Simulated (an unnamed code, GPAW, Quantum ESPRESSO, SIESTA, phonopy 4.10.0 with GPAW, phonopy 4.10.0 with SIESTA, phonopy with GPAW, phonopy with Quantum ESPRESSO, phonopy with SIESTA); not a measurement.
# CsNa (Pm-3m): zone-centre modes from displaced atoms, part 2 of 2

Wanted: relaxed cell and Γ modes of CsNa (Pm-3m), from more than one program.

Quantum ESPRESSO 7.5; DFT LDA, plane waves, GBRV ultrasoft pseudopotentials (first level; the others are named where they enter).

So far, highest optical zone-centre mode (no LO-TO term) (cm⁻¹): step 5 (force constants by phonopy, Quantum ESPRESSO LDA (own cell)) 85.2.

The structure was built from a prototype and need not be the compound's stable phase.

## 8. From forces to phonons, GPAW LDA (own cell)

Level of this step: DFT LDA, scalar-relativistic, plane waves, GPAW PAW setups (phonopy 4.10.0 with GPAW).

phonons.py

```python
import numpy as np
import phonopy

ph = phonopy.load('phonopy_disp.yaml', produce_fc=False, is_nac=False)
f = np.load('forces.npy')
ph.forces = f - f.mean(axis=1, keepdims=True)
ph.produce_force_constants()
ph.symmetrize_force_constants()
ph.run_qpoints([[0, 0, 0]])
print('THz', np.round(ph.qpoints.frequencies[0], 3))
ph.set_irreps([0, 0, 0], degeneracy_tolerance=0.05)
ph.show_irreps()
```

The run is started by

```sh
python phonons.py
```

The program printed:

```text
THz [-0.     0.     0.     2.546  2.546  2.546]

-------------------------------
  Irreducible representations
-------------------------------
q-point: [0. 0. 0.]
Point group: m-3m
Point group at q-point: m-3m

Original rotation matrices:

     1         2         3         4         5         6
 --------  --------  --------  --------  --------  --------
  1  0  0  -1  0  0   0 -1  0   0  1  0  -1  0  0   1  0  0
  0  1  0   0 -1  0   1  0  0  -1  0  0   0 -1  0   0  1  0
  0  0  1   0  0 -1   0  0  1   0  0 -1   0  0  1   0  0 -1

     7         8         9        10        11        12
 --------  --------  --------  --------  --------  --------
  0  1  0   0 -1  0   1  0  0  -1  0  0   0 -1  0   0  1  0
 -1  0  0   1  0  0   0 -1  0   0  1  0  -1  0  0   1  0  0
  0  0  1   0  0 -1   0  0 -1   0  0  1   0  0 -1   0  0  1

    13        14        15        16        17        18
 --------  --------  --------  --------  --------  --------
 -1  0  0   1  0  0   0  1  0   0 -1  0   0  0  1   0  0 -1
  0  1  0   0 -1  0   1  0  0  -1  0  0   1  0  0  -1  0  0
  0  0 -1   0  0  1   0  0 -1   0  0  1   0  1  0   0 -1  0

    19        20        21        22        23        24
 --------  --------  --------  --------  --------  --------
  0  0  1   0  0 -1   0  0  1   0  0 -1   0  0  1   0  0 -1
  0 -1  0   0  1  0  -1  0  0   1  0  0   0  1  0   0 -1  0
  1  0  0  -1  0  0   0 -1  0   0  1  0  -1  0  0   1  0  0

    25        26        27        28        29        30
 --------  --------  --------  --------  --------  --------
  0  0 -1   0  0  1   0  0 -1   0  0  1   0  0 -1   0  0  1
  1  0  0  -1  0  0   0 -1  0   0  1  0  -1  0  0   1  0  0
  0 -1  0   0  1  0  -1  0  0   1  0  0   0  1  0   0 -1  0

    31        32        33        34        35        36
 --------  --------  --------  --------  --------  --------
  0  0 -1   0  0  1   0  1  0   0 -1  0   1  0  0  -1  0  0
[...]
37        38        39        40        41        42
 --------  --------  --------  --------  --------  --------
[...]
43        44        45        46        47        48
 --------  --------  --------  --------  --------  --------
[...]
Transformation matrix:

 1.000  0.000  0.000
 0.000  1.000  0.000
 0.000  0.000  1.000

Rotation matrices after transformation matrix:

     E         i        C4        S4       C4^2       sgh
 --------  --------  --------  --------  --------  --------
[...]
C4        S4       C4^2       sgh       C2        sgd
 --------  --------  --------  --------  --------  --------
[...]
C4^2       sgh       C2        sgd       C3        S6
 --------  --------  --------  --------  --------  --------
[...]
C2        sgd       C3        S6        C4        S4
 --------  --------  --------  --------  --------  --------
[...]
C3        S6        C2        sgd       C3        S6
 --------  --------  --------  --------  --------  --------
[...]
C4        S4        C3        S6        C4        S4
 --------  --------  --------  --------  --------  --------
[...]
0  1  0   0 -1  0   0  0  1   0  0 -1   0  0  1   0  0 -1
  1  0  0  -1  0  0   1  0  0  -1  0  0   0 -1  0   0  1  0

    C3        S6        C2        sgd       C3        S6
 --------  --------  --------  --------  --------  --------
  0 -1  0   0  1  0  -1  0  0   1  0  0   0 -1  0   0  1  0
  0  0  1   0  0 -1   0  0  1   0  0 -1   0  0 -1   0  0  1
 -1  0  0   1  0  0   0  1  0   0 -1  0   1  0  0  -1  0  0

    C2        sgd       C3        S6        C4        S4
 --------  --------  --------  --------  --------  --------
 -1  0  0   1  0  0   0  1  0   0 -1  0   1  0  0  -1  0  0
  0  0 -1   0  0  1   0  0 -1   0  0  1   0  0 -1   0  0  1
  0 -1  0   0  1  0  -1  0  0   1  0  0   0  1  0   0 -1  0

Character table:

  1 (  -0.000): T1u
    ( 3,   0.0) ( 3, 180.0) ( 1,   0.0) ( 1, 180.0) ( 1, 180.0) ( 1,   0.0)
    ( 1,   0.0) ( 1, 180.0) ( 1, 180.0) ( 1,   0.0) ( 1, 180.0) ( 1,   0.0)
    ( 1, 180.0) ( 1,   0.0) ( 1, 180.0) ( 1,   0.0) ( 0,   0.0) ( 0,   0.0)
    ( 1, 180.0) ( 1,   0.0) ( 0,   0.0) ( 0,   0.0) ( 1,   0.0) ( 1, 180.0)
    ( 0,   0.0) ( 0,   0.0) ( 1, 180.0) ( 1,   0.0) ( 0,   0.0) ( 0,   0.0)
    ( 1,   0.0) ( 1, 180.0) ( 0,   0.0) ( 0,   0.0) ( 1,   0.0) ( 1, 180.0)
    ( 0,   0.0) ( 0,   0.0) ( 1, 180.0) ( 1,   0.0) ( 0,   0.0) ( 0,   0.0)
    ( 1, 180.0) ( 1,   0.0) ( 0,   0.0) ( 0,   0.0) ( 1,   0.0) ( 1, 180.0)

  4 (   2.546): T1u
    ( 3,   0.0) ( 3, 180.0) ( 1,   0.0) ( 1, 180.0) ( 1, 180.0) ( 1,   0.0)
    ( 1,   0.0) ( 1, 180.0) ( 1, 180.0) ( 1,   0.0) ( 1, 180.0) ( 1,   0.0)
    ( 1, 180.0) ( 1,   0.0) ( 1, 180.0) ( 1,   0.0) ( 0,   0.0) ( 0,   0.0)
    ( 1, 180.0) ( 1,   0.0) ( 0,   0.0) ( 0,   0.0) ( 1,   0.0) ( 1, 180.0)
    ( 0,   0.0) ( 0,   0.0) ( 1, 180.0) ( 1,   0.0) ( 0,   0.0) ( 0,   0.0)
    ( 1,   0.0) ( 1, 180.0) ( 0,   0.0) ( 0,   0.0) ( 1,   0.0) ( 1, 180.0)
    ( 0,   0.0) ( 0,   0.0) ( 1, 180.0) ( 1,   0.0) ( 0,   0.0) ( 0,   0.0)
    ( 1, 180.0) ( 1,   0.0) ( 0,   0.0) ( 0,   0.0) ( 1,   0.0) ( 1, 180.0)
```

Numbers from this step:

```yaml
highest_optical_zone_centre_mode_no_lo_to_term: 84.93 cm⁻¹
lowest_optical_zone_centre_mode: 84.93 cm⁻¹
```

No LO-TO term; unit eigenvectors of the mass-weighted matrix. The modes at Γ (shares of kinetic energy by element, %):

```
mode  frequency (cm⁻¹)  symmetry  Cs %  Na %
   1               0.0       T1u    85    15
   2               0.0       T1u    85    15
   3               0.0       T1u    85    15
   4              84.9       T1u    15    85
   5              84.9       T1u    15    85
   6              84.9       T1u    15    85
```

The highest optical mode goes from 85.2 cm⁻¹ in the first level to 84.9 cm⁻¹, in a cell 0.6 % larger.

## 9. The two compared: Quantum ESPRESSO LDA GBRV ultrasoft 45 (own cell) and GPAW LDA 650 (own cell)

Modes are matched by rank at each shared wavevector, so modes of unlike symmetry can be paired where their order differs.

Numbers from this step:

```
root-mean-square difference : 0.3 cm⁻¹
largest difference          : 0.3 cm⁻¹
```

Mode numbers are those of the first run; the acoustic modes at Γ are left out. Frequencies side by side, by row:

```csv
q (reciprocal lattice),mode,Quantum ESPRESSO LDA GBRV ultrasoft 45 (own cell) (cm⁻¹),GPAW LDA 650 (own cell) (cm⁻¹)
0 0 0,4,85.23,84.93
0 0 0,5,85.23,84.93
0 0 0,6,85.23,84.93
```

The largest difference on the solved modes is 0.30 cm⁻¹, 0.35 % of the first level's highest frequency.

## 10. The level's own cell, SIESTA LDA TZP

A level has its own equilibrium cell, which is sought here; levels that aren't relaxed below take the first one's cell. Strictly confined atomic orbitals (TZP) keep the basis small; forces then carry an error of the basis and a ripple from the real-space grid.

This step: DFT LDA, numerical atomic orbitals (TZP), PseudoDojo norm-conserving pseudopotentials converted to PSML (SIESTA 5.4.2).

relax.py

```python
import os
import numpy as np
from ase.io import read, write
from ase.units import Rydberg
from ase.calculators.siesta import Siesta
from ase.calculators.siesta.parameters import Species
from ase.constraints import FixSymmetry
from ase.optimize import BFGS
from ase.filters import FrechetCellFilter

def calculator(label):
    return Siesta(label='siesta', directory=label, command='mpirun -n 4 siesta < PREFIX.fdf > PREFIX.out', xc='PW92', basis_set='TZP',
                  energy_shift=0.01 * Rydberg, mesh_cutoff=800 * Rydberg, spin='non-polarized', pseudo_path=os.path.abspath('pseudo'), symlink_pseudos=True,
                  species=[Species(symbol=e, basis_set='TZP', pseudopotential=e + '.psml') for e in ['Cs', 'Na']],
                  fdf_arguments={'kgrid.MonkhorstPack': ['8 0 0 0.0', '0 8 0 0.0', '0 0 8 0.0'], 'SCF.DM.Tolerance': 1e-6, 'MaxSCFIterations': 200, 'SCF.MustConverge': True,
                                 'ElectronicTemperature': '0.1 eV', 'SCF.Mixer.Weight': 0.2, 'SCF.Mixer.History': 8, 'Diag.ParallelOverK': True,
                                 'Grid.CellSampling': ['0.5 0.5 0.0', '0.5 0.0 0.5', '0.0 0.5 0.5']})

atoms = read('POSCAR')
atoms.set_constraint(FixSymmetry(atoms, symprec=1e-3))
atoms.calc = calculator('relax')
opt = BFGS(FrechetCellFilter(atoms), trajectory='relax.traj')
if not opt.run(fmax=0.002, steps=80):
    raise RuntimeError('relaxation not converged')
print('cell', atoms.cell.cellpar().round(4), 'volume per atom', round(atoms.get_volume() / len(atoms), 4))
```

POSCAR

```
Cs Na
 1.0000000000000000
     4.9164494999999988    0.0000000000000000    0.0000000000000000
     0.0000000000000000    4.9164494999999988    0.0000000000000000
     0.0000000000000000    0.0000000000000000    4.9164494999999988
 Cs  Na 
   1   1
Direct
  0.0000000000000000  0.0000000000000000  0.0000000000000000
  0.5000000000000000  0.5000000000000000  0.5000000000000000
```

The run is started by

```sh
python relax.py
```

The program printed:

```text
[clock times left out]
Step          Energy          fmax
BFGS:    0    -1877.475791        0.038691
BFGS:    1    -1877.475854        0.037358
BFGS:    2    -1877.476780        0.004348
BFGS:    3    -1877.476792        0.000387
cell [ 4.9611  4.9611  4.9611 90.     90.     90.    ] volume per atom 61.0528
```

The steps of the relaxation:

```
step  energy less that of the first step (eV)  volume (Å³)
   1                                   0.0000       118.84
   2                                  -0.0001       118.94
   3                                  -0.0010       121.73
   4                                  -0.0010       122.11
```

```csv
"conventional cell, symmetrised",before,after,change
a (Å),4.916,4.961,+0.9 %
b (Å),4.916,4.961,+0.9 %
c (Å),4.916,4.961,+0.9 %
volume (Å³/atom),59.42,61.05,+2.7 %
```

Final coordinates:

```
CELL_PARAMETERS angstrom
4.96111 0.00000 0.00000
0.00000 4.96111 0.00000
0.00000 0.00000 4.96111
ATOMIC_POSITIONS crystal
Cs 0.00000 0.00000 0.00000
Na 0.50000 0.50000 0.50000
```

Numbers from this step:

```yaml
volume_per_atom: 61.05 Å³
```

Its volume is 2.7 % above that of the first level.

## 11. Displaced cells, SIESTA LDA TZP (own cell)

forces.py

```python
import os
import numpy as np
from ase.io import read, write
from ase.units import Rydberg
from ase.calculators.siesta import Siesta
from ase.calculators.siesta.parameters import Species
from glob import glob

def calculator(label):
    return Siesta(label='siesta', directory=label, command='mpirun -n 4 siesta < PREFIX.fdf > PREFIX.out', xc='PW92', basis_set='TZP',
                  energy_shift=0.01 * Rydberg, mesh_cutoff=800 * Rydberg, spin='non-polarized', pseudo_path=os.path.abspath('pseudo'), symlink_pseudos=True,
                  species=[Species(symbol=e, basis_set='TZP', pseudopotential=e + '.psml') for e in ['Cs', 'Na']],
                  fdf_arguments={'kgrid.MonkhorstPack': ['8 0 0 0.0', '0 8 0 0.0', '0 0 8 0.0'], 'SCF.DM.Tolerance': 1e-6, 'MaxSCFIterations': 200, 'SCF.MustConverge': True,
                                 'ElectronicTemperature': '0.1 eV', 'SCF.Mixer.Weight': 0.2, 'SCF.Mixer.History': 8, 'Diag.ParallelOverK': True,
                                 'Grid.CellSampling': ['0.5 0.5 0.0', '0.5 0.0 0.5', '0.0 0.5 0.5']})

forces = []
for name in sorted(glob('POSCAR-*')):
    atoms = read(name, format='vasp')
    atoms.calc = calculator(name.replace('POSCAR', 'disp'))
    forces.append(atoms.get_forces())
    print(name, 'energy', round(atoms.get_potential_energy(), 6), 'eV  largest force', round(float(abs(forces[-1]).max()), 5), 'eV/A', flush=True)
np.save('forces.npy', np.array(forces))
```

POSCAR

```
Cs Na
 1.0000000000000000
     4.9611067000000002    0.0000000000000000    0.0000000000000000
     0.0000000000000000    4.9611067000000002    0.0000000000000000
     0.0000000000000000    0.0000000000000000    4.9611067000000002
 Cs  Na 
   1   1
Direct
  0.0000000000000000  0.0000000000000000  0.0000000000000000
  0.5000000000000000  0.5000000000000000  0.5000000000000000
```

displace.py

```python
import phonopy
from phonopy.interface.calculator import read_crystal_structure, write_supercells_with_displacements

cell, info = read_crystal_structure('POSCAR', interface_mode='vasp')
ph = phonopy.Phonopy(cell, supercell_matrix=[1, 1, 1], primitive_matrix='P')
ph.generate_displacements(distance=0.02)
write_supercells_with_displacements('vasp', ph.supercell, ph.supercells_with_displacements)
ph.save('phonopy_disp.yaml')
print(len(ph.supercells_with_displacements), 'displaced supercells of', len(ph.supercell), 'atoms')
```

The run is started by

```sh
python displace.py
python forces.py
```

The program printed:

```text
POSCAR-001 energy -1877.442106 eV  largest force 0.01278 eV/A
POSCAR-002 energy -1877.442107 eV  largest force 0.01287 eV/A
```

Numbers from this step:

```yaml
net_force_left_over_by_displaced_cell: 0, 9.00e-5 eV/Å
```

The largest force component is 0.013 eV/Å.

## 12. From forces to phonons, SIESTA LDA TZP (own cell)

phonons.py is that of step 8.

The run is started by

```sh
python phonons.py
```

The program printed:

```text
THz [-0.    -0.     0.     2.825  2.825  2.825]

-------------------------------
  Irreducible representations
-------------------------------
q-point: [0. 0. 0.]
Point group: m-3m
Point group at q-point: m-3m

Original rotation matrices:

     1         2         3         4         5         6
 --------  --------  --------  --------  --------  --------
  1  0  0  -1  0  0   0 -1  0   0  1  0  -1  0  0   1  0  0
  0  1  0   0 -1  0   1  0  0  -1  0  0   0 -1  0   0  1  0
  0  0  1   0  0 -1   0  0  1   0  0 -1   0  0  1   0  0 -1

     7         8         9        10        11        12
 --------  --------  --------  --------  --------  --------
[...]
13        14        15        16        17        18
 --------  --------  --------  --------  --------  --------
[...]
37        38        39        40        41        42
[...]
43        44        45        46        47        48
[...]
Transformation matrix:

 1.000  0.000  0.000
 0.000  1.000  0.000
 0.000  0.000  1.000

[...]
C4        S4       C4^2       sgh       C2        sgd
[...]
C4^2       sgh       C2        sgd       C3        S6
[...]
C2        sgd       C3        S6        C4        S4
[...]
C3        S6        C2        sgd       C3        S6
[...]
C4        S4        C3        S6        C4        S4
[...]
C3        S6        C2        sgd       C3        S6
 --------  --------  --------  --------  --------  --------
[...]
C2        sgd       C3        S6        C4        S4
 --------  --------  --------  --------  --------  --------
[...]
0  0 -1   0  0  1   0  0 -1   0  0  1   0  0 -1   0  0  1
  0 -1  0   0  1  0  -1  0  0   1  0  0   0  1  0   0 -1  0

Character table:

  1 (  -0.000): T1u
    ( 3,   0.0) ( 3, 180.0) ( 1,   0.0) ( 1, 180.0) ( 1, 180.0) ( 1,   0.0)
    ( 1,   0.0) ( 1, 180.0) ( 1, 180.0) ( 1,   0.0) ( 1, 180.0) ( 1,   0.0)
    ( 1, 180.0) ( 1,   0.0) ( 1, 180.0) ( 1,   0.0) ( 0,   0.0) ( 0,   0.0)
[...]
4 (   2.825): T1u
[...]
( 0,   0.0) ( 0,   0.0) ( 1, 180.0) ( 1,   0.0) ( 0,   0.0) ( 0,   0.0)
    ( 1, 180.0) ( 1,   0.0) ( 0,   0.0) ( 0,   0.0) ( 1,   0.0) ( 1, 180.0)
```

Worked out from the results:

- highest optical zone-centre mode (no LO-TO term): 94.22 cm⁻¹
- lowest optical zone-centre mode: 94.22 cm⁻¹

No LO-TO term; unit eigenvectors of the mass-weighted matrix. Modes at Γ, with each element's share of the kinetic energy:

| mode | frequency (cm⁻¹) | symmetry | Cs % | Na % |
| --- | --- | --- | --- | --- |
| 1 | 0.0 | T1u | 85 | 15 |
| 2 | 0.0 | T1u | 85 | 15 |
| 3 | 0.0 | T1u | 85 | 15 |
| 4 | 94.2 | T1u | 15 | 85 |
| 5 | 94.2 | T1u | 15 | 85 |
| 6 | 94.2 | T1u | 15 | 85 |

The highest optical mode goes from 85 cm⁻¹ in the first level to 94 cm⁻¹, in a cell 2.7 % larger.

## 13. The two compared: Quantum ESPRESSO LDA GBRV ultrasoft 45 (own cell) and SIESTA LDA TZP (own cell)

Worked out from the results:

```yaml
root_mean_square_difference: 8.99 cm⁻¹
largest_difference: 8.99 cm⁻¹
```

Optical modes, paired by symmetry label. Frequencies side by side, by row:

```
q (reciprocal lattice)  mode  Quantum ESPRESSO LDA GBRV ultrasoft 45 (own cell) (cm⁻¹)  SIESTA LDA TZP (own cell) (cm⁻¹)
                 0 0 0     4                                                     85.23                             94.22
                 0 0 0     5                                                     85.23                             94.22
                 0 0 0     6                                                     85.23                             94.22
```

The largest difference on the solved modes is 9.0 cm⁻¹, 11 % of the first level's highest frequency, on a mode that goes from 85 to 94 cm⁻¹. With one functional a miss of this size is no scatter between programs: it points to the atomic-orbital basis or the pseudopotentials of the second run.

## 14. Displaced cells, GPAW LDA dzp

Atomic orbitals (dzp) on a grid make a smaller and less complete basis than plane waves.

This step: DFT LDA, scalar-relativistic, numerical atomic orbitals (dzp), GPAW PAW setups (GPAW 26.7.0).

forces.py

```python
import os
import numpy as np
from ase.io import read, write
from gpaw import GPAW, FermiDirac
from glob import glob
from ase.parallel import parprint, world

def calculator(label):
    return GPAW(mode='lcao', basis='dzp', h=0.14, xc='LDA', kpts={'size': (8, 8, 8), 'gamma': True},
                occupations=FermiDirac(0.1), convergence={'density': 1e-7}, maxiter=200, txt=label + '.txt')

forces = []
for name in sorted(glob('POSCAR-*')):
    atoms = read(name, format='vasp')
    atoms.calc = calculator(name.replace('POSCAR', 'disp'))
    forces.append(atoms.get_forces())
    parprint(name, 'energy', round(atoms.get_potential_energy(), 6), 'eV  largest force', round(float(abs(forces[-1]).max()), 5), 'eV/A', flush=True)
if world.rank == 0:
    np.save('forces.npy', np.array(forces))
```

POSCAR

```
Cs Na
 1.0000000000000000
     4.9164494999999988    0.0000000000000000    0.0000000000000000
     0.0000000000000000    4.9164494999999988    0.0000000000000000
     0.0000000000000000    0.0000000000000000    4.9164494999999988
 Cs  Na 
   1   1
Direct
  0.0000000000000000  0.0000000000000000  0.0000000000000000
  0.5000000000000000  0.5000000000000000  0.5000000000000000
```

displace.py is that of step 11.

The run is started by

```sh
python displace.py
mpirun -n 4 gpaw python forces.py
```

The program printed:

```text
POSCAR-001 energy -2.341851 eV  largest force 0.02147 eV/A
```

The run was cut off at its time limit.

The time allotted to this level ran out, so this level gives no phonons.

## 15. All levels side by side

Results are set side by side.

Optical modes at the zone centre, no LO-TO term. Levels:

| level | volume (Å³/atom) | highest (cm⁻¹) | median (cm⁻¹) | lowest optical (cm⁻¹) | imaginary modes |
| --- | --- | --- | --- | --- | --- |
| Quantum ESPRESSO LDA GBRV ultrasoft 45 (own cell) | 59.42 | 85.2 | 85.2 | 85.2 | 0 |
| GPAW LDA 650 (own cell) | 59.76 | 84.9 | 84.9 | 84.9 | 0 |
| SIESTA LDA TZP (own cell) | 61.05 | 94.2 | 94.2 | 94.2 | 0 |

The highest mode spans 84.9 to 94.2 cm⁻¹ over the rows.

## 16. Summary of results

| Quantity | Value |
| --- | --- |
| space group after relaxation | Pm-3m |
| highest and lowest optical mode, Quantum ESPRESSO LDA GBRV ultrasoft 45 (own cell) | 85 and 85 cm⁻¹ |
| highest and lowest optical mode, GPAW LDA 650 (own cell) | 85 and 85 cm⁻¹ |
| highest and lowest optical mode, SIESTA LDA TZP (own cell) | 94 and 94 cm⁻¹ |
| highest optical zone-centre mode (no LO-TO term) (first level) | 85.2 cm⁻¹ |

With Quantum ESPRESSO LDA the optical modes of CsNa at the zone centre lie at 85 cm⁻¹, so it is stable at Γ. Each in its own relaxed cell, GPAW LDA 650 misses Quantum ESPRESSO LDA GBRV ultrasoft 45 by 0.35 %, and SIESTA LDA TZP, the farthest, misses it by 11 % of its highest frequency (root mean square). GPAW LDA 650 (own cell) and SIESTA LDA TZP (own cell) stand 11 % apart by the same measure. The levels ran on unlike k meshes (10×10×10 and 8×8×8), which enters the differences in a metal. Where modes are paired by rank, a crossing of modes can hide larger changes than these shares show. No phonons were obtained from GPAW LDA dzp. No row of the table has an imaginary mode at the zone centre; other wavevectors were not solved. These are harmonic frequencies at zero temperature: anharmonic shifts and linewidths and thermal expansion are left out. Spin-orbit coupling is left out, which can matter for the heavy elements here. In a metal the frequencies hang on the k mesh and the smearing, most of all near Kohn anomalies. The unnamed code's run uses PAW files made for PBE under another functional. The structure is a hypothetical one, built on a prototype. The electrons are smeared by 0.1 eV in the forces, which acts like an electron temperature; in a metal or semimetal, modes can move by several per cent with it and with the k mesh.

[Host names and launcher messages were left out of these logs when they were recorded.]

[Logs are printed without paths, hosts, clocks, repeated set-up lines and the standing remarks that a program may print on its own settings, such as how far it seeks lower states.]

[Hosts, paths, dates, database ids (printed as entryN), source tags and the programs' standing remarks are cut or masked in the printed files.]
